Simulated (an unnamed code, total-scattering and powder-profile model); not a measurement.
# Zn3Pb: what the settings do to G(r)

Space group Fm-3m (no. 225), a = 6.7934 Å.

```csv
site,atom,x,y,z
4a,Pb,0,0,0
4b,Zn,1/2,0,0
8c,Zn,1/4,1/4,3/4
```

The structure is made up (other elements in a known structure type) and was relaxed with DFT (r2SCAN) in that symmetry; it need not be stable.

G(r) = 4πr[ρ(r) − ρ₀] is calculated in real space: each pair gives a Gaussian of variance (Ui + Uj)(1 − δ₂/r² + Qbroad²r²) and weight bi bj/⟨b⟩², damped by exp(−(Qdamp r)²/2) and cut at Qmax. Base settings: X-ray weights (bi = Z), Uiso Pb 0.0084, Zn 0.013 Å², Qmax 25 Å⁻¹, Qdamp 0.04 Å⁻¹, Qbroad 0.01 Å⁻¹, δ₂ 2.5 Å², r up to 8.0 Å.

Maxima of clear prominence from the shortest distance on (24 at most), r in Å (G in Å⁻²): 2.94 (5.9), 3.39 (2.6), 4.80 (6.6), 5.65 (7.7), 6.79 (-1.0), 7.49 (7.6).

Change: Qmax to 8.

Maxima: 3.08 (3.7), 4.79 (4.2), 5.71 (7.0), 6.61 (-1.1), 7.46 (6.1). Against the base, the maximum nearest 2.94 Å goes from 5.9 to 3.7 Å⁻² (shells may merge or split there), the r.m.s. of G beyond 5.6 Å goes from 3.89 to 3.83, the largest change of G is +2.7 Å⁻², at 3.1 Å and the ripple well below the shortest distance goes from 0.00 to 0.27. Qmax sets the resolution: a lower cut widens all peaks alike and adds ripples of period 2π/Qmax.

Change: Qmax to 16.

Maxima: 2.93 (5.5), 3.41 (2.4), 4.29 (-2.4), 4.80 (6.2), 5.66 (7.6), 6.79 (-1.0), 7.49 (7.6). Against the base, the maximum nearest 2.94 Å goes from 5.9 to 5.5 Å⁻² (shells may merge or split there), the r.m.s. of G beyond 5.6 Å goes from 3.89 to 3.89, the largest change of G is +0.4 Å⁻², at 4.7 Å and the ripple well below the shortest distance goes from 0.00 to 0.13. Qmax sets the resolution: a lower cut widens all peaks alike and adds ripples of period 2π/Qmax.

Change: Qdamp to 0.12.

Maxima: 2.94 (5.5), 3.39 (2.4), 4.80 (5.7), 5.65 (6.3), 6.79 (-0.7), 7.49 (5.3). Against the base, the maximum nearest 2.94 Å goes from 5.9 to 5.5 Å⁻² (shells may merge or split there), the r.m.s. of G beyond 5.6 Å goes from 3.89 to 2.89 and the largest change of G is -2.3 Å⁻², at 7.5 Å. Qdamp scales G by exp(−(Qdamp r)²/2), so it lowers the near peaks least.

Change: δ₂ to 0.

Maxima: 2.94 (4.7), 3.38 (2.1), 4.80 (6.0), 5.65 (7.4), 6.79 (-1.1), 7.49 (7.4). Against the base, the maximum nearest 2.94 Å goes from 5.9 to 4.7 Å⁻² (shells may merge or split there), the r.m.s. of G beyond 5.6 Å goes from 3.89 to 3.81 and the largest change of G is -1.2 Å⁻², at 3.0 Å. δ₂ narrows mostly the nearest peaks, as correlated motion does.

**Question.** One more setting was changed from the base, and the maxima became 2.94 (6.4), 3.39 (2.9), 4.80 (4.6), 5.65 (8.5), 6.79 (-1.6), 7.49 (8.5). Which, and how?

Against the base, the maximum nearest 2.94 Å goes from 5.9 to 6.4 Å⁻² (shells may merge or split there), the r.m.s. of G beyond 5.6 Å goes from 3.89 to 4.22 and the largest change of G is -2.0 Å⁻², at 4.8 Å. The change: the radiation to neutrons. Distances stay, weights change with bi bj.

Measured cost of a run of the study that this comes from (unnamed code, cell relaxation, r2SCAN, Zn3Pb, 4 atoms, k-mesh 7×7×7, cutoff 500 eV): 4.2 s on 4 threads of AMD EPYC 7R13 (Zen 3), shared host.

[Logs are printed without paths, hosts, clocks, repeated set-up lines and the standing remarks that a program may print on its own settings, such as how far it seeks lower states.]

[A formula made up here can match a known compound.]
